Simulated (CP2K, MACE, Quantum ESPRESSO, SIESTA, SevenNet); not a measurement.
# Counterpoise by hand: twisted graphene monolayer on bilayer, 21.79° (42 atoms), CP2K double zeta, PBE+D3(BJ)

The cell holds 42 atoms (42 C). Recipe: graphene (a = 2.46 Å) under graphene (a = 2.46 Å), monolayer on bilayer, commensurate cell of 7 unit cells a layer, twist 21.79 deg; facing planes 3.32, 3.37 Å apart as built; 14 Å of vacuum; minimised with a classical potential.

Calculated with CP2K 2026.2: PBE+D3(BJ); DZVP-UZH, GTH-PBE potentials, 450 Ry; k-points 2×2×1. All runs use one cell and frozen positions; the face is 36.69 Å².

```
                                              run  free energy (eV)
                                       whole cell         -6512.791
                                 lower part alone         -4341.596
                                 upper part alone         -2170.428
lower part, with the upper part's basis functions         -4341.616
upper part, with the lower part's basis functions         -2170.446
```

**Question.** Find the interaction energy per area with and without counterpoise, and the basis set superposition error of each part.

**Working.**

Uncorrected: -6512.791 − (-4341.596) − (-2170.428) = -0.767 eV, or -20.9 meV/Å².

The added functions change the lower part by -4341.616 − (-4341.596) = -0.020 eV and the upper part by -2170.446 − (-2170.428) = -0.018 eV, both downwards, as a larger basis should.

Counterpoise: -6512.791 − (-4341.616) − (-2170.446) = -0.729 eV, or -19.9 meV/Å².

A plane-wave run of the same three cells (Quantum ESPRESSO, PBE+D3(BJ); plane waves, SSSP efficiency, 45/360 Ry; k-points 2×2×1), whose basis doesn't follow the atoms, gives -0.725 eV, or -19.8 meV/Å². The uncorrected value lies 1.1 meV/Å² from it and the corrected one 0.1, on the same side.

Limits: the two programs also differ in potentials, and the geometry isn't a DFT minimum.

Wall times in the study that this comes from, which may hold more runs than are used here (PBE+D3(BJ), C, k-mesh 2×2×1), on shared hosts:

| program | run | atoms | basis | hardware | runs | wall time |
| --- | --- | --- | --- | --- | --- | --- |
| Quantum ESPRESSO's pw.x | SCF | 42 | – | 4 MPI ranks of Arm Neoverse V1 | 1 | 5.3 min |
| Quantum ESPRESSO's pw.x | SCF | 28 | – | 4 MPI ranks of Arm Neoverse V1 | 1 | 2.5 min |
| Quantum ESPRESSO's pw.x | SCF | 14 | – | 4 MPI ranks of Arm Neoverse V1 | 1 | 74 s |

[Logs are printed without paths, hosts, clocks, repeated set-up lines and the standing remarks that a program may print on its own settings, such as how far it seeks lower states.]

[Hosts, paths, dates, database ids (printed as entryN), source tags and the programs' standing remarks are cut or masked in the printed files.]

[This study's Quantum ESPRESSO runs used version 7.5.]
